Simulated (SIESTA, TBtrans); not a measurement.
# Transport through 9 atomic layers of GaAs(001), As-terminated, between Au(100) leads (relaxed at zero bias, lead layers held), part 3 of 3

Which level of theory is enough for the transmission of 9 atomic layers of GaAs(001), As-terminated, between Au(100) leads (relaxed at zero bias, lead layers held)? The current runs along the third cell vector; the first and last atoms are layers of the leads.

SIESTA 5.4.2 and TBtrans 5.4.2; PBE, numerical atomic orbitals (DZP), PseudoDojo norm-conserving files converted to PSML; other levels are named step by step (the session's first sound run).

So far, transmission at the Fermi level: step 5 (T(E) at 0 V, case PBE, DZP, periodic) 0.143. Also open channels of the lead: step 5 1.92.

## Step 6: Self-consistent junction, 0 V, case basis SZP

This step: PBE, numerical atomic orbitals (SZP), PseudoDojo norm-conserving files converted to PSML; periodic run of the junction (SIESTA 5.4.2).

Changed here: basis SZP. A smaller basis is cheaper as a rule and a larger one more complete; the conductance shows what that is worth. The electrode was run again at this level first.

The input, DEV.fdf:

```
SystemLabel DEV
NumberOfAtoms 35
NumberOfSpecies 3
%block ChemicalSpeciesLabel
  1 79 Au
  2 33 As
  3 31 Ga
%endblock ChemicalSpeciesLabel
LatticeConstant 1.0 Ang
%block LatticeVectors
  4.170000 0.000000 0.000000
  0.000000 4.170000 0.000000
  0.000000 0.000000 39.460954
%endblock LatticeVectors
AtomicCoordinatesFormat Ang
%block AtomicCoordinatesAndAtomicSpecies
  0.000000 0.000000 1.042500 1
  2.085000 2.085000 1.042500 1
  2.085000 0.000000 3.127500 1
  0.000000 2.085000 3.127500 1
  0.000000 0.000000 5.212500 1
  2.085000 2.085000 5.212500 1
  2.085000 0.000000 7.297500 1
  0.000000 2.085000 7.297500 1
  0.000000 -0.000000 9.319359 1
  2.085000 2.085000 9.303708 1
  2.085000 -0.000000 11.220775 1
  -0.000000 2.085000 11.551683 1
  -0.000000 0.000000 13.155107 2
  2.085000 -0.000000 14.565353 3
  2.085000 2.085000 15.925980 2
  -0.000000 2.085000 17.313645 3
  -0.000000 -0.000000 18.687834 2
  2.085000 -0.000000 20.061949 3
  2.085000 2.085000 21.449888 2
  0.000000 2.085000 22.810246 3
  0.000000 -0.000000 24.221053 2
  2.085000 0.000000 25.826756 1
  -0.000000 2.085000 26.158774 1
  -0.000000 -0.000000 28.072697 1
  2.085000 2.085000 28.089930 1
  2.085000 0.000000 30.125282 1
  0.000000 2.085000 30.132365 1
  0.000000 0.000000 32.163454 1
  2.085000 2.085000 32.163454 1
  2.085000 0.000000 34.248454 1
  0.000000 2.085000 34.248454 1
  0.000000 0.000000 36.333454 1
  2.085000 2.085000 36.333454 1
  2.085000 0.000000 38.418454 1
  0.000000 2.085000 38.418454 1
%endblock AtomicCoordinatesAndAtomicSpecies
XC.Functional GGA
XC.Authors PBE
PAO.BasisSize SZP
PAO.EnergyShift 0.01 Ry
PAO.SplitNorm 0.15
Mesh.Cutoff 300 Ry
ElectronicTemperature 300 K
Spin non-polarized
MaxSCFIterations 200
SCF.MustConverge true
SCF.DM.Tolerance 0.0001
SCF.H.Tolerance 0.001 eV
SCF.Mixer.Method Pulay
SCF.Mixer.Weight 0.05
SCF.Mixer.History 10
WriteMullikenPop 1
%block kgrid.MonkhorstPack
  6 0 0 0.0
  0 6 0 0.0
  0 0 2 0.0
%endblock kgrid.MonkhorstPack
%block TS.Elecs
  Left
  Right
%endblock TS.Elecs
%block TS.Elec.Left
  HS ELEC.TSHS
  DM-init bulk
  chemical-potential Left
  semi-inf-direction -A3
  electrode-position 1
  bulk true
  Eta 0.0001 eV
  Out-of-core true
  tbt.Out-of-core false
%endblock TS.Elec.Left
%block TS.Elec.Right
  HS ELEC.TSHS
  DM-init bulk
  chemical-potential Right
  semi-inf-direction +A3
  electrode-position end -1
  bulk true
  Eta 0.0001 eV
  Out-of-core true
  tbt.Out-of-core false
%endblock TS.Elec.Right
%block TS.ChemPots
  Left
  Right
%endblock TS.ChemPots
%block TS.ChemPot.Left
  mu V/2
  contour.eq
    begin
      C-Left
      T-Left
    end
%endblock TS.ChemPot.Left
%block TS.Contour.C-Left
  part circle
  from -130.0 eV + V/2 to -10 kT + V/2
  points 40
  method g-legendre
%endblock TS.Contour.C-Left
%block TS.Contour.T-Left
  part tail
  from prev to inf
  points 10
  method g-fermi
%endblock TS.Contour.T-Left
%block TS.ChemPot.Right
  mu -V/2
  contour.eq
    begin
      C-Right
      T-Right
    end
%endblock TS.ChemPot.Right
%block TS.Contour.C-Right
  part circle
  from -130.0 eV - V/2 to -10 kT - V/2
  points 40
  method g-legendre
%endblock TS.Contour.C-Right
%block TS.Contour.T-Right
  part tail
  from prev to inf
  points 10
  method g-fermi
%endblock TS.Contour.T-Right
TS.Elecs.Neglect.Principal true
TS.Contours.Eq.Pole 2.5 eV
%block TS.Contours.nEq
  neq
%endblock TS.Contours.nEq
%block TS.Contour.nEq.neq
  part line
  from -|V|/2 - 5 kT to |V|/2 + 5 kT
  delta 0.02 eV
  method mid-rule
%endblock TS.Contour.nEq.neq
Diag.ParallelOverK true
SaveElectrostaticPotential true
DM.UseSaveDM true
SolutionMethod diagon
TS.HS.Save true
```

Run with:

```console
$ OMP_NUM_THREADS=1 mpirun -n 4 siesta DEV.fdf > szp.scf0.out
```

What it wrote:

```text
[...]
initatomlists: Number of atoms, orbitals, and projectors:     35   464   812
siesta: k-grid: Number of k-points = 46
Attempting to read DM from file... Failed...
InitMesh: MESH = 48 x 48 x 432 = 995328
[...]
iscf     Eharris(eV)        E_KS(eV)     FreeEng(eV)     dDmax    Ef(eV) dHmax(eV)
[...]
scf:   26  -127550.593388  -127550.593387  -127550.613919  0.000042 -2.197095  0.001239
   scf:   27  -127550.593387  -127550.593387  -127550.613919  0.000010 -2.197124  0.001356
   scf:   28  -127550.593387  -127550.593387  -127550.613919  0.000021 -2.197154  0.001023
   scf:   29  -127550.593389  -127550.593388  -127550.613919  0.000039 -2.197289  0.000839
[...]
SCF Convergence by DM+H criterion
max |DM_out - DM_in|         :     0.0000385147
max |H_out - H_in|      (eV) :     0.0008394146
SCF cycle converged after 29 iterations
siesta:         Total = -127550.593388
siesta:         Fermi =      -2.197289
Job completed
```

It took 3.2 min on 4 MPI ranks of Arm Neoverse V1, shared host; peak memory 1.3 GiB.

Numbers from this step:

```
free energy  : -127550.6139 eV
Fermi energy : -2.197 eV
orbitals     : 464
lead step    : -0.02700 eV
```

Counted from each run's Fermi level, the end layer's on-site energies lie 0.027 eV from those of the bulk electrode, a small step on average. The largest force on an atom between the electrode layers is 0.80 eV/Å.

## Step 7: Transmission at zero bias, case basis SZP

This step: PBE, numerical atomic orbitals (SZP), PseudoDojo norm-conserving files converted to PSML; Hamiltonian of the periodic cell between leads' self-energies (TBtrans 5.4.2).

The input, TBT.fdf:

```
TS.Voltage 0 eV
TBT.HS DEV.TSHS
%block TBT.k
  12 0 0 0.0
  0 12 0 0.0
  0 0 1 0.0
%endblock TBT.k
%block TBT.Contour.line
  from -1.02 eV to 1.02 eV
  delta 0.04 eV
  method mid-rule
%endblock TBT.Contour.line
TBT.T.Bulk true
TBT.DOS.Gf true
TBT.T.Eig 0
TBT.Elecs.Eta 0.0001 eV
%include DEV.fdf
```

Run with:

```console
$ OMP_NUM_THREADS=1 mpirun -n 4 tbtrans TBT.fdf > szp.tbt0.out
```

What it wrote:

```text
[set-up: chosen lines alone; mixer, timer, moment and ruler lines and repeats of a warning are left out throughout]
                           *  WELCOME TO TBtrans  *
reinit: Reading from file TBT.fdf
reinit: System Label: DEV
tbt: Number of transport k-points = 74
tbt: Electronic temperature (reference)             =  300.0000 K
tbt: No applied bias
tbt:           >> Electrodes <<
tbt: >> Left
tbt:   Chemical shift                               =    0.000000 eV
tbt:   Electronic temperature                       =  300.000000 K
[...]
tbt:   Electronic temperature                       =  300.000000 K
tbt:   Electrode self-energy imaginary Eta          =  0.1000E-03 eV
ts:              >> TBtrans contour <<
 Left principal cell is perfect!
 Right principal cell is perfect!
Region (19): [A]-device
  [ 9 -- 27 ]
  [ 1 -- 8 ]
  [ 9 -- 14 ]
  [ 28 -- 35 ]
  [ 21 -- 27 ]
Region (4): [TRI] device region
tbt: [memory] sum of electrode and sparse: 7.294 MB
tbt: Estimated file size of DEV.TBT.nc: 6.732 MB
[...]
Currents (ensure entire Fermi function window):
Left -> Right, V [V] / I [A]:  0.00000     V /  0.00000     A
Left -> Right, V [V] / P [W]:  0.00000     V /  0.00000     W
```

Wall time 2.1 min (4 MPI ranks); peak memory 0.2 GiB.

Numbers from this step:

```
transmission at the Fermi level : 0.1307
open channels of the lead       : 1.868
conductance                     : 0.1306 G₀
conductance per area            : 5.82e13 S/m²
```

One spin. Table of transmission by energy, zero at the Fermi level:

```csv
energy (eV),transmission
-1.000,0.136
-0.960,0.153
-0.920,0.153
-0.880,0.149
-0.840,0.143
-0.800,0.134
-0.720,0.106
-0.680,0.0904
-0.640,0.0777
-0.560,0.0672
-0.520,0.0688
-0.440,0.0765
-0.400,0.0769
-0.360,0.0751
-0.280,0.0897
-0.240,0.0969
-0.200,0.102
-0.120,0.107
-0.080,0.111
-0.040,0.122
0.000,0.131
0.040,0.155
0.080,0.118
0.120,0.115
0.200,0.140
0.240,0.140
0.280,0.136
0.360,0.157
0.400,0.159
0.440,0.186
0.520,0.170
0.560,0.171
0.640,0.177
0.680,0.183
0.720,0.188
0.800,0.199
0.840,0.205
0.880,0.213
0.960,0.235
1.000,0.245
```

The conductance is 0.131 G0, 6.6 % under that of the case PBE, DZP, periodic. Per area that is a resistance of 0.0172 Ω µm², or 16.0 fΩ m² once the contact resistance of the lead's 1.885 channels (thermal mean) is taken off.

## Step 8: Levels compared

This step: transmission of one junction over levels of basis, functional and code, with cost (SIESTA post-processed).

The levels are set side by side. They share one geometry, unless a row names other leads, so they differ by the settings that each row names.

Times from shared hosts. Ladder, by row:

| level | program | T at E_F, sum over listed spins | conductance (G0) | r.m.s. of T(E) from the first row | core-minutes, all zero-bias steps |
| --- | --- | --- | --- | --- | --- |
| PBE, DZP, periodic | TBtrans | 0.143 | 0.1399 | 0 | 56.15 |
| basis SZP | TBtrans | 0.1307 | 0.1306 | 0.0145 | 21.8 |

1e-10 stands for smaller values and for energies where a level's lead has no channel. Transmission against energy, zero at the Fermi level:

| energy (eV) | PBE, DZP, periodic | basis SZP |
| --- | --- | --- |
| -1.000 | 0.150 | 0.136 |
| -0.960 | 0.134 | 0.153 |
| -0.880 | 0.152 | 0.149 |
| -0.840 | 0.148 | 0.143 |
| -0.800 | 0.141 | 0.134 |
| -0.720 | 0.117 | 0.106 |
| -0.680 | 0.100 | 0.0904 |
| -0.640 | 0.0863 | 0.0777 |
| -0.560 | 0.0707 | 0.0672 |
| -0.520 | 0.0699 | 0.0688 |
| -0.440 | 0.0766 | 0.0765 |
| -0.400 | 0.0816 | 0.0769 |
| -0.360 | 0.0826 | 0.0751 |
| -0.280 | 0.0944 | 0.0897 |
| -0.240 | 0.103 | 0.0969 |
| -0.200 | 0.110 | 0.102 |
| -0.120 | 0.118 | 0.107 |
| -0.080 | 0.122 | 0.111 |
| -0.040 | 0.130 | 0.122 |
| 0.000 | 0.143 | 0.131 |
| 0.040 | 0.151 | 0.155 |
| 0.080 | 0.147 | 0.118 |
| 0.120 | 0.137 | 0.115 |
| 0.200 | 0.147 | 0.140 |
| 0.240 | 0.175 | 0.140 |
| 0.280 | 0.162 | 0.136 |
| 0.360 | 0.179 | 0.157 |
| 0.400 | 0.184 | 0.159 |
| 0.440 | 0.189 | 0.186 |
| 0.520 | 0.183 | 0.170 |
| 0.560 | 0.185 | 0.171 |
| 0.640 | 0.192 | 0.177 |
| 0.680 | 0.197 | 0.183 |
| 0.720 | 0.205 | 0.188 |
| 0.800 | 0.218 | 0.199 |
| 0.840 | 0.225 | 0.205 |
| 0.880 | 0.231 | 0.213 |
| 0.960 | 0.248 | 0.235 |
| 1.000 | 0.259 | 0.245 |

## Step 9: Outcome

```json
{
  "conductance, PBE, DZP, periodic": "0.140 G₀",
  "conductance, basis SZP": "0.131 G₀",
  "largest force component left on a free atom in the relaxation shown, at its settings": "0.0681 eV/Å"
}
```

The conductance is 0.140 G0 by PBE, DZP, periodic and spans 0.131 (basis SZP) to 0.140 G0 (PBE, DZP, periodic) over the 2 levels of the ladder counted here; side tests aren't counted. So the choice hardly matters here. In the case PBE, DZP, periodic the junction passes 7.3 % of what the lead's channels allow. Among rungs that give a conductance the cost spans 22 to 56 core-minutes on shared hosts, where costs within about 30 % count as alike and the number of cycles enters too; among the ladder's rungs the cheapest within 10 % of the conductance by PBE, DZP, periodic is basis SZP, a match at the Fermi level that need not hold over the whole curve. In the case basis SZP T(E) doesn't run one way near the Fermi level; it lies from 0.11 to 0.15 within 0.08 eV. The transverse mesh and the energy step were not refined, so the conductance is not shown to be converged. The barrier is strained to the lead's lattice, with one termination and registry; semilocal functionals give it too small a gap. Spin-orbit coupling is left out. Of the session's 8 records, 1 is not shown: repeated electrode runs and relaxations, cycles of the same form as earlier ones, some side tests of settings, or summaries that rest on unsound runs.

[Logs are printed without paths, hosts, clocks, repeated set-up lines and the standing remarks that a program may print on its own settings, such as how far it seeks lower states.]

[Hosts, paths, dates, database ids (printed as entryN), source tags and the programs' standing remarks are cut or masked in the printed files.]

[The hand estimate by Mott's formula is printed only where it lies within 25 % of the full integral.]
